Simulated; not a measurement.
**TiWCN (TiC-WN rocksalt ordered along 001): lattice stability ahead of a resistivity run**

Question: is the lattice of TiWCN (TiC-WN rocksalt ordered along 001) stable, and if so, what are its coupling constant and resistivity?

Program: an electronic-structure code. Level of theory: DFT PBE, scalar-relativistic, plane waves, PAW. Results are calculated unless marked as measured.

The structure was built from a prototype and need not be the compound's stable phase.

### Step 1. The structure

The structure is tetragonal, space group P4/mmm (No. 123). The conventional cell has a = 3.051 Å, b = 3.051 Å, c = 4.315 Å, α = 90.00°, β = 90.00°, γ = 90.00°. Nearest to Ti lie 4 C at 2.16 Å and 2 N at 2.16 Å. C has 4 Ti at 2.16 Å and 2 W at 2.16 Å nearest. Nearest to W lie 2 C at 2.16 Å and 4 N at 2.16 Å. N has 4 W at 2.16 Å and 2 Ti at 2.16 Å nearest. Farther neighbours and most contacts between anions are not listed.

### Step 2. Relaxing cell and atoms

Lattice constant and positions set the bands and the force constants, so the cell is relaxed first.

Input file input.yaml:

```yaml
crystal:
  lattice:
    - [2.1575, 2.1575, 0.0]
    - [-2.1575, 2.1575, 0.0]
    - [0.0, 0.0, 4.315]
  atoms:
    - { symbol: Ti, position: [0.0, 0.0, 0.0] }
    - { symbol: C, position: [0.5, 0.5, 0.0] }
    - { symbol: W, position: [0.5, 0.5, 0.5] }
    - { symbol: "N", position: [0.0, 0.0, 0.5] }
kpoints:
  mp_grid: { grid: [10, 10, 8] }
hamiltonian:
  xc: pbe
scf:
  occupations: { method: gaussian, width: 0.1 }
output:
  forces: true
  stress: true
  eigenvalues: true
relax:
  adjacent_minimum: "off"
  f_tol: 0.005
  max_steps: 80
  cell: { stress_tol: 0.05 }
```

On the command line:

```console
$ dft run input.yaml --threads 4 --pin off --max-ram 16384MiB --backend cpu --events-out ev --progress --plain --runs-dir out
```

Numbers of over 12 decimals in the logs are rounded to 6 here.

Log:

```text
Engine: dft, aarch64-unknown-linux-gnu
Pseudopotentials: kind: paw
Pseudopotential: Ti, paw, valence charge 12, recommended cutoff 420 eV (normal), Ti.paw
Pseudopotential: C, paw, valence charge 4, recommended cutoff 420 eV (normal), C.paw
Pseudopotential: W, paw, valence charge 14, recommended cutoff 420 eV (normal), W.paw
Pseudopotential: N, paw, valence charge 5, recommended cutoff 420 eV (normal), N.paw
Functional definition: PBE
  parameter kappa = 0.804
  parameter beta = 0.066725
  exchange = pbe_x(kappa = kappa, mu = beta*pi^2/3)
  correlation = pbe_c(beta = beta)
Crystal: 4 atoms, lattice volume = 40.171 Å³
Basis set: ecut = 420 eV, 775 PW (Γ), exchange–correlation on 48×48×60 points (8 copies of the dense FFT grid, shifted against one another)
Bands: 22, of which v1, the nominal top of the filled ones, is band 18 counted from 1 (17 counted from 0)
Symmetry: 16 space group operations
Space group: P4/mmm (ITA 123), of the structure as read, at distance tolerance 3.4e-5 Å
k-points: 105 of 800
Non-local potential: Ti, projectors of the file, l = 0: 3, l = 1: 2, l = 2: 3, l = 3: 1
Non-local potential: C, projectors of the file, l = 0: 2, l = 1: 2, l = 2: 1
Non-local potential: W, projectors of the file, l = 0: 3, l = 1: 2, l = 2: 2, l = 3: 1
Non-local potential: N, projectors of the file, l = 0: 2, l = 1: 2, l = 2: 1
PAW form: soft (Blöchl's): semilocal exchange-correlation on the pseudo side does not see the compensation charge
PAW one-centre angular grid: Ti, 590 points (default); XC on 64 Gauss nodes
PAW one-centre angular grid: C, 110 points (default); XC on 64 Gauss nodes
PAW one-centre angular grid: W, 590 points (default); XC on 64 Gauss nodes
PAW one-centre angular grid: N, 110 points (default); XC on 64 Gauss nodes
Initial density: superposition of atomic densities (neutral atoms: chi_scale 0, normalization atom), corrected by the library's trained network
Initial wavefunctions: pseudopotential atomic-orbital guess
Functional: x = pbe(κ = 0.804, μ = 0.219515), c = pbe(β = 0.066725)
SCF iter   1: F=—  HF=-13521.597754 eV  |F-HF|=—  |Δ(HF+E_count)|=         —  Δρ=1.16e-2  dr2=1.26e-1  ethr=1.77e-3  ⟨swp⟩=5.1  Hψ=22070  notcnv=0
automatic band count: the SCF goes on with 26 bands, as 22 were too few: the levels above may hold too much charge
preconditioner: auto → Kerker (q_TF=auto, 2.666 Å⁻¹)  [metal: Δε(μ)=0.022 eV  Ē_g=9.704 eV  σ=0.100 eV  W_gap=0.12  n_scr=14 (ndim 8)  ℏωp=25.5 eV  f_vac=0.000  D(μ)=2.22/eV (n_scr^D=20)]
SCF iter   2: F=—  HF=-13521.589197 eV  |F-HF|=—  |Δ(HF+E_count)|=   8.56e-3  Δρ=6.58e-3  dr2=4.63e-2  ethr=3.59e-4  ⟨swp⟩=1.0  Hψ=3570  notcnv=0
SCF iter   3: F=—  HF=-13521.584143 eV  |F-HF|=—  |Δ(HF+E_count)|=   5.05e-3  Δρ=1.01e-3  dr2=2.72e-4  ethr=1.32e-4  ⟨swp⟩=1.1  Hψ=2512  notcnv=0
SCF iter   4: F=—  HF=-13521.584028 eV  |F-HF|=—  |Δ(HF+E_count)|=   1.15e-4  Δρ=2.34e-4  dr2=6.18e-5  ethr=7.77e-7  ⟨swp⟩=2.2  Hψ=3693  notcnv=0
SCF iter   5: F=—  HF=-13521.583917 eV  |F-HF|=—  |Δ(HF+E_count)|=   1.11e-4  Δρ=4.86e-5  dr2=6.72e-7  ethr=1.77e-7  ⟨swp⟩=1.4  Hψ=2681  notcnv=0
SCF iter   6: F=-13521.583917 eV  HF=-13521.583917 eV  |F-HF|=1.07e-8  |Δ(HF+E_count)|=   2.21e-8  Δρ=8.20e-6  dr2=2.62e-8  ethr=2.86e-10  ⟨swp⟩=8.5  Hψ=11505  notcnv=0
SCF 1 converged in 6 iterations: F = -13521.583917 eV  dr2 = 2.62e-8
  greatest PAW one-centre occupation: 1.000 electrons in one spin orbital (limit 2), on the W atom at site 2 (counted from 0), in its partial waves of l = 0
relax step   1: F+E_penalty+E_count = -13521.58391711 eV  Δ(F+E_penalty+E_count) = +0.000e0 eV  max|allowed force component| = 4.142e-30 eV/Å  Δτ_max = 0.0000 Å  P = +1.024 GPa  Ω = 40.171 Å³  (6 SCF iters, dr2 threshold 1.00e-7 eV, accepted)
Crystal: 4 atoms, lattice volume = 40.311 Å³
Basis set: ecut = 420 eV, 791 PW (Γ), exchange–correlation on 48×48×60 points (8 copies of the dense FFT grid, shifted against one another)
Bands: 26, of which v1, the nominal top of the filled ones, is band 18 counted from 1 (17 counted from 0)
Initial density: handed on by an earlier stage of this run
Initial wavefunctions: those handed on with the density
iter 1 solved again at ethr=7.47e-6 eV; its pass at ethr=3.10e-3 eV (dr2=2.61e-3 eV) is discarded
SCF iter   1: F=—  HF=-13521.586818 eV  |F-HF|=—  |Δ(HF+E_count)|=         —  Δρ=1.80e-3  dr2=2.60e-3  ethr=7.47e-6  ⟨swp⟩=2.1  Hψ=12615  notcnv=0
preconditioner: auto → Kerker (q_TF=auto, 2.665 Å⁻¹)  [metal: Δε(μ)=0.013 eV  Ē_g=9.682 eV  σ=0.100 eV  W_gap=0.07  n_scr=14 (ndim 8)  ℏωp=25.5 eV  f_vac=0.000  D(μ)=2.67/eV (n_scr^D=28)]
SCF iter   2: F=—  HF=-13521.586552 eV  |F-HF|=—  |Δ(HF+E_count)|=   2.66e-4  Δρ=1.00e-3  dr2=9.20e-4  ethr=7.41e-6  ⟨swp⟩=1.0  Hψ=2730  notcnv=0
SCF iter   3: F=—  HF=-13521.586394 eV  |F-HF|=—  |Δ(HF+E_count)|=   1.58e-4  Δρ=1.43e-4  dr2=1.15e-5  ethr=2.63e-6  ⟨swp⟩=1.0  Hψ=2730  notcnv=0
SCF iter   4: F=—  HF=-13521.586289 eV  |F-HF|=—  |Δ(HF+E_count)|=   1.05e-4  Δρ=3.80e-5  dr2=5.61e-7  ethr=3.30e-8  ⟨swp⟩=2.0  Hψ=3795  notcnv=0
iter 5 did not close the SCF: its close was put off for the readings that it lacked (scf_convergence_deferred on its scf_iter line)
SCF iter   5: F=-13521.586289 eV  HF=-13521.586289 eV  |F-HF|=1.44e-8  |Δ(HF+E_count)|=   1.02e-7  Δρ=8.44e-6  dr2=2.67e-8  ethr=1.60e-9  ⟨swp⟩=2.3  Hψ=4085  notcnv=0
SCF iter   6: F=-13521.586289 eV  HF=-13521.586289 eV  |F-HF|=2.73e-10  |Δ(HF+E_count)|=   2.81e-9  Δρ=1.81e-6  dr2=9.29e-10  ethr=7.64e-11  ⟨swp⟩=1.7  Hψ=7168  notcnv=0
SCF 2 converged in 6 iterations: F = -13521.586289 eV  dr2 = 9.29e-10
relax step   2: F+E_penalty+E_count = -13521.58628912 eV  Δ(F+E_penalty+E_count) = -2.372e-3 eV  max|allowed force component| = 1.528e-29 eV/Å  Δτ_max = 0.0000 Å  P = -0.041 GPa  Ω = 40.311 Å³  energy of the carried Pulay correction = -3.549e-4 eV  (6 SCF iters, dr2 threshold 4.00e-7 eV, accepted)
Crystal: 4 atoms, lattice volume = 40.268 Å³
iter 1 solved again at ethr=7.69e-7 eV; its pass at ethr=3.10e-3 eV (dr2=2.69e-4 eV) is discarded
SCF iter   1: F=—  HF=-13521.586960 eV  |F-HF|=—  |Δ(HF+E_count)|=         —  Δρ=9.79e-4  dr2=3.11e-4  ethr=7.69e-7  ⟨swp⟩=2.0  Hψ=12496  notcnv=0
preconditioner: auto → Kerker (q_TF=auto, 2.665 Å⁻¹)  [metal: Δε(μ)=0.008 eV  Ē_g=9.690 eV  σ=0.100 eV  W_gap=0.05  n_scr=14 (ndim 8)  ℏωp=25.5 eV  f_vac=0.000  D(μ)=2.69/eV (n_scr^D=28)]
SCF iter   2: F=—  HF=-13521.586807 eV  |F-HF|=—  |Δ(HF+E_count)|=   1.53e-4  Δρ=5.51e-4  dr2=1.10e-4  ethr=7.69e-7  ⟨swp⟩=1.0  Hψ=2730  notcnv=0
SCF iter   3: F=—  HF=-13521.586772 eV  |F-HF|=—  |Δ(HF+E_count)|=   3.46e-5  Δρ=6.68e-5  dr2=1.84e-6  ethr=3.15e-7  ⟨swp⟩=1.8  Hψ=3052  notcnv=0
iter 4 did not close the SCF: its close was put off for the readings that it lacked (scf_convergence_deferred on its scf_iter line)
SCF iter   4: F=-13521.586771 eV  HF=-13521.586771 eV  |F-HF|=3.37e-8  |Δ(HF+E_count)|=   4.89e-7  Δρ=1.70e-5  dr2=9.20e-8  ethr=5.26e-9  ⟨swp⟩=2.0  Hψ=3320  notcnv=0
iter 5 did not close the SCF: its close was put off for the readings that it lacked (scf_convergence_deferred on its scf_iter line)
SCF iter   5: F=-13521.586771 eV  HF=-13521.586771 eV  |F-HF|=2.14e-9  |Δ(HF+E_count)|=   1.56e-8  Δρ=3.50e-6  dr2=4.03e-9  ethr=2.63e-10  ⟨swp⟩=2.0  Hψ=3560  notcnv=0
SCF iter   6: F=-13521.586771 eV  HF=-13521.586771 eV  |F-HF|=1.27e-10  |Δ(HF+E_count)|=  5.51e-10  Δρ=7.35e-7  dr2=1.84e-10  ethr=1.15e-11  ⟨swp⟩=1.0  Hψ=7362  notcnv=0
SCF 3 converged in 6 iterations: F = -13521.586771 eV  dr2 = 1.84e-10
relax step   3: F+E_penalty+E_count = -13521.58677145 eV  Δ(F+E_penalty+E_count) = -4.823e-4 eV  max|allowed force component| = 2.519e-28 eV/Å  Δτ_max = 0.0000 Å  P = +0.376 GPa  Ω = 40.268 Å³  energy of the carried Pulay correction = -2.393e-4 eV  (6 SCF iters, dr2 threshold 4.00e-7 eV, accepted)
[...]
relax step   4: F+E_penalty+E_count = -13521.58671242 eV  Δ(F+E_penalty+E_count) = +5.904e-5 eV  max|allowed force component| = 1.420e-29 eV/Å  Δτ_max = 0.0000 Å  P = -0.041 GPa  Ω = 40.318 Å³  energy of the carried Pulay correction = -3.700e-4 eV  (6 SCF iters, dr2 threshold 4.00e-7 eV, accepted)
Initial wavefunctions: pseudopotential atomic-orbital guess (no wavefunctions were taken with the density)
iter 1 solved again at ethr=2.74e-8 eV; its pass at ethr=3.10e-3 eV (dr2=9.59e-6 eV) is discarded
SCF iter   1: F=—  HF=-13521.587229 eV  |F-HF|=—  |Δ(HF+E_count)|=         —  Δρ=1.21e-4  dr2=2.26e-7  ethr=2.74e-8  ⟨swp⟩=3.2  Hψ=17642  notcnv=0
preconditioner: auto → Kerker (q_TF=auto, 2.665 Å⁻¹)  [metal: Δε(μ)=0.010 eV  Ē_g=9.677 eV  σ=0.100 eV  W_gap=0.06  n_scr=14 (ndim 8)  ℏωp=25.5 eV  f_vac=0.000  D(μ)=2.68/eV (n_scr^D=28)]
SCF iter   2: F=—  HF=-13521.587148 eV  |F-HF|=—  |Δ(HF+E_count)|=   8.14e-5  Δρ=6.21e-5  dr2=5.19e-8  ethr=6.45e-10  ⟨swp⟩=2.0  Hψ=4472  notcnv=0
SCF iter   3: F=—  HF=-13521.587151 eV  |F-HF|=—  |Δ(HF+E_count)|=   3.43e-6  Δρ=8.11e-6  dr2=1.32e-9  ethr=1.48e-10  ⟨swp⟩=2.8  Hψ=3744  notcnv=0
SCF iter   4: F=—  HF=-13521.587151 eV  |F-HF|=—  |Δ(HF+E_count)|=   5.46e-8  Δρ=7.13e-7  dr2=5.50e-11  ethr=3.78e-12  ⟨swp⟩=2.0  Hψ=3293  notcnv=0
iter 5 did not close the SCF: its close was put off for the readings that it lacked (scf_convergence_deferred on its scf_iter line)
SCF iter   5: F=-13521.587151 eV  HF=-13521.587151 eV  |F-HF|=0.00e0  |Δ(HF+E_count)|=  9.09e-11  Δρ=6.28e-8  dr2=1.38e-12  ethr=1.00e-12  ⟨swp⟩=1.0  Hψ=2731  notcnv=0
SCF iter   6: F=-13521.587151 eV  HF=-13521.587151 eV  |F-HF|=7.28e-12  |Δ(HF+E_count)|=  1.82e-12  Δρ=1.35e-8  dr2=4.84e-14  ethr=1.00e-12  ⟨swp⟩=2.8  Hψ=7081  notcnv=0
SCF 5 converged in 6 iterations: F = -13521.587151 eV  dr2 = 4.84e-14
relax step   5: F+E_penalty+E_count = -13521.58715144 eV  Δ(F+E_penalty+E_count) = -4.390e-4 eV  max|allowed force component| = 9.466e-30 eV/Å  Δτ_max = 0.0000 Å  P = -0.028 GPa  Ω = 40.318 Å³  stress off target by 3.84e-2 GPa  SCF on the basis re-selected at this cell (its energy is not comparable with the rows above)  (6 SCF iters)
basis re-selected at this cell: Δ(F+E_penalty+E_count) = -4.390e-4 eV, ΔP = +0.013 GPa vs the last step (what re-selecting the basis moved, of the pressure what is left beyond the Pulay correction that the steps carried, after the strain that the cell walked since its last selection, with what the two solves' SCF thresholds leave and, on support functions, any second-order correction that the steps lacked; it is no m [...]
SCF converged after 6 iterations
Free energy (F): -13521.587151 eV
Harris-Foulkes:  -13521.587151 eV  (|F-HF|=7.28e-12)
Internal energy: -13521.573728 eV  (E = F + TS)
E sigma→0 (E₀):  -13521.580440 eV
Entropy (-TS):   -0.013423 eV (-3.356 meV/atom)
Fermi energy:    19.435650 eV
--- Per-component energies (eV) ---
  E_band       = -155.248986
  E_kinetic    = 947.844469
  E_local      = -1464.451589  (includes V_loc(G=0)·N_el)
  E_nonlocal   = 77.980140
  E_hartree    = 552.149070
  E_xc         = -475.445626
  E_vxc        = -500.735276  (∫ρ·V_xc dr)
  E_paw        = -9835.499206  (= ΣΔE_a)
  E_vpaw       = -320.185062  (= ΣTr[D̂ρ^β])
  E_aug_tail   = 0.000187  (compensation charges beyond the density's cutoff)
  E_ewald      = -3324.151173
  E_smearing   = -0.013423  (= −TS)
  E_closure    = 0.000000  (closes the sum)
  Σ components = -13521.587151   (vs F -13521.587151, Δ=0.00e0)
--- Forces (eV/Å), atoms counted from 1 ---
  atom   1  Ti     0.00000000    -0.00000000     0.00000000
  atom   2  C     -0.00000000     0.00000000     0.00000000
  atom   3  W     -0.00000000    -0.00000000     0.00000000
  atom   4  N      0.00000000     0.00000000     0.00000000
  max |Σ_I F_I| component: 1.26e-29 eV/Å
--- Stress (GPa, compression-positive) ---
       -0.022747      -0.000000       0.000000
        0.000000      -0.022747       0.000000
        0.000000       0.000000      -0.038351
  P = ⅓ Tr σ = -0.0279 GPa (-0.279 kbar)
--- Band table (eV; the first three rows and the last of 105) ---
  k-point 0: bands = [... 14 lower, 17.7661, 17.7661, 18.1642, 18.4758, 18.9976, 18.9976, 19.1079, 19.4891, ... 4 higher]
  k-point 1: bands = [... 14 lower, 16.8874, 17.4849, 17.4849, 18.3602, 19.1431, 19.4000, 19.4000, 20.4795, ... 4 higher]
  k-point 2: bands = [... 14 lower, 15.2050, 17.0719, 17.0719, 18.0769, 19.2363, 20.1341, 20.1341, 20.8330, ... 4 higher]
  k-point 104: bands = [... 14 lower, 13.8447, 13.8447, 20.0652, 20.0652, 20.7897, 20.7897, 21.7250, 21.9919, ... 4 higher]
--- Relaxed structure (4 steps of the walk, 4 accepted, 1 SCFs on fresh bases) ---
  F+E_penalty+E_count = -13521.58715144 eV   max|allowed force component| = 9.466e-30 eV/Å   (the final SCF, on the basis selected at the relaxed cell)
  cell:  # Å, volume = 40.3184 Å³
    - [2.165951, 2.165951, 0.0]
    - [-2.165951, 2.165951, 0.0]
    - [0.0, 0.0, 4.297111]
  atoms:
    - { symbol: Ti, position: [0, 0, 0.0] }
    - { symbol: C, position: [0.5, 0.5, 0.0] }
    - { symbol: W, position: [0.5, 0.5, 0.5] }
    - { symbol: N, position: [0, 0, 0.5] }
```

Wall time 6.7 s (4 threads of Arm Neoverse V2, shared host); peak memory 0.45 GiB; 25 s of CPU time.

This run has no spin polarisation although its electron count is odd.

Relaxation path:

```csv
step,energy less that of the first step (eV),largest force component (eV/Å),pressure (GPa),volume (Å³)
1,0.0000,0.0000,1.02,40.17
2,-0.0024,0.0000,-0.04,40.31
3,-0.0029,0.0000,0.38,40.27
4,-0.0028,0.0000,-0.04,40.32
5*,-0.0032,0.0000,-0.03,40.32
```

Relaxation steps marked * repeat the geometry before them on a plane-wave basis chosen anew for their cell, so energy and pressure can jump there.

The run keeps the 16 symmetry operations that it works with, so distortions that break them were not tested.

```csv
"conventional cell, symmetrised",before,after,change
a (Å),3.051,3.063,+0.4 %
b (Å),3.051,3.063,+0.4 %
c (Å),4.315,4.297,-0.4 %
volume (Å³/atom),10.04,10.08,+0.4 %
```

Final coordinates:

```cif
data_structure
_symmetry_space_group_name_H-M 'P 1'
_symmetry_Int_Tables_number 1
_cell_length_a 3.0631
_cell_length_b 3.0631
_cell_length_c 4.2971
_cell_angle_alpha 90.000
_cell_angle_beta 90.000
_cell_angle_gamma 90.000
_cell_volume 40.32
loop_
_atom_site_label
_atom_site_type_symbol
_atom_site_fract_x
_atom_site_fract_y
_atom_site_fract_z
_atom_site_occupancy
Ti1 Ti 0.00000 0.00000 0.00000 1
C2 C 0.50000 0.50000 0.00000 1
W3 W 0.50000 0.50000 0.50000 1
N4 N 0.00000 0.00000 0.50000 1
```

Numbers from this step:

* pressure: -0.02795 GPa
* volume per atom: 10.08 Å³
* metallic on mesh: yes
* gap on the k-mesh: 0 eV

The largest force is now zero by symmetry and the largest stress component 0.038 GPa.

### Step 3. Tight relaxation

No force is left; the cell is relaxed once more with another smearing and tight thresholds.

Input file input.yaml:

```yaml
crystal:
  lattice:
    - [2.1659506564, 2.1659506564, 0.0]
    - [-2.1659506564, 2.1659506564, 0.0]
    - [0.0, 0.0, 4.2971109968]
  atoms:
    - { symbol: Ti, position: [0.0, 0.0, 0.0] }
    - { symbol: C, position: [0.5, 0.5, 0.0] }
    - { symbol: W, position: [0.5, 0.5, 0.5] }
    - { symbol: "N", position: [0.0, 0.0, 0.5] }
kpoints:
  mp_grid: { grid: [10, 10, 6] }
hamiltonian:
  xc: pbe
scf:
  occupations: { method: methfessel_paxton, width: 0.2 }
output:
  forces: true
  stress: true
  eigenvalues: true
relax:
  adjacent_minimum: "off"
  f_tol: 0.001
  max_steps: 60
  cell: { stress_tol: 0.01 }
```

Log:

```text
[the first part of the log is left out]
  E_vpaw       = -320.170168  (= ΣTr[D̂ρ^β])
  E_aug_tail   = 0.000214  (compensation charges beyond the density's cutoff)
  E_ewald      = -3324.843790
  E_smearing   = -0.001458  (= −TS)
  E_closure    = -0.000000  (closes the sum)
  Σ components = -13521.591127   (vs F -13521.591127, Δ=0.00e0)
[...]
--- Stress (GPa, compression-positive) ---
       -0.005442      -0.000000       0.000000
       -0.000000      -0.005442       0.000000
        0.000000       0.000000       0.004333
  P = ⅓ Tr σ = -0.0022 GPa (-0.022 kbar)
--- Band table (eV; the first three rows and the last of 84) ---
[...]
--- Relaxed structure (5 steps of the walk, 5 accepted, 1 SCFs on fresh bases) ---
[...]
cell:  # Å, volume = 40.2919 Å³
    - [2.163152, 2.163152, 0.0]
    - [-2.163152, 2.163152, 0.0]
    - [0.0, 0.0, 4.305402]
  atoms:
    - { symbol: Ti, position: [0, 0, 0.0] }
    - { symbol: C, position: [0.5, 0.5, 0.0] }
    - { symbol: W, position: [0.5, 0.5, 0.500000] }
    - { symbol: N, position: [0, 0, 0.500000] }
```

Wall time 6.5 s (4 threads); peak memory 0.43 GiB.

The steps of the relaxation:

```csv
step,energy less that of the first step (eV),largest force component (eV/Å),pressure (GPa),volume (Å³)
1,0.0000,0.0000,-0.16,40.32
2,-0.0006,0.0000,0.01,40.29
3,-0.0006,0.0000,-0.03,40.30
4,-0.0006,0.0000,0.01,40.29
5,-0.0006,0.0000,0.00,40.29
6,-0.0005,0.0000,0.00,40.29
```

The log counts 1 steps on a newly chosen plane-wave basis, not all of them marked here; energy and pressure can jump at such steps.

```csv
"conventional cell, symmetrised",before,after,change
a (Å),3.063,3.059,-0.1 %
b (Å),3.063,3.059,-0.1 %
c (Å),4.297,4.305,+0.2 %
volume (Å³/atom),10.08,10.07,-0.1 %
```

The relaxed structure:

```xyz
4
Lattice="2.1632 2.1632 0.0000 -2.1632 2.1632 0.0000 0.0000 0.0000 4.3054" Properties=species:S:1:pos:R:3 pbc="T T T"
Ti    0.0000    0.0000    0.0000
C     0.0000    2.1632    0.0000
W     0.0000    2.1632    2.1527
N     0.0000    0.0000    2.1527
```

This step gave:

```yaml
pressure: -0.002184 GPa
volume_per_atom: 10.07 Å³
```

The largest force is now zero by symmetry and the largest stress component 0.0054 GPa, small enough for phonons.

(Continued in part 2 of 2.)

[Logs are printed without paths, hosts, clocks, repeated set-up lines and the standing remarks that a program may print on its own settings, such as how far it seeks lower states.]

[Hosts, paths, dates, database ids (printed as entryN), source tags and the programs' standing remarks are cut or masked in the printed files.]
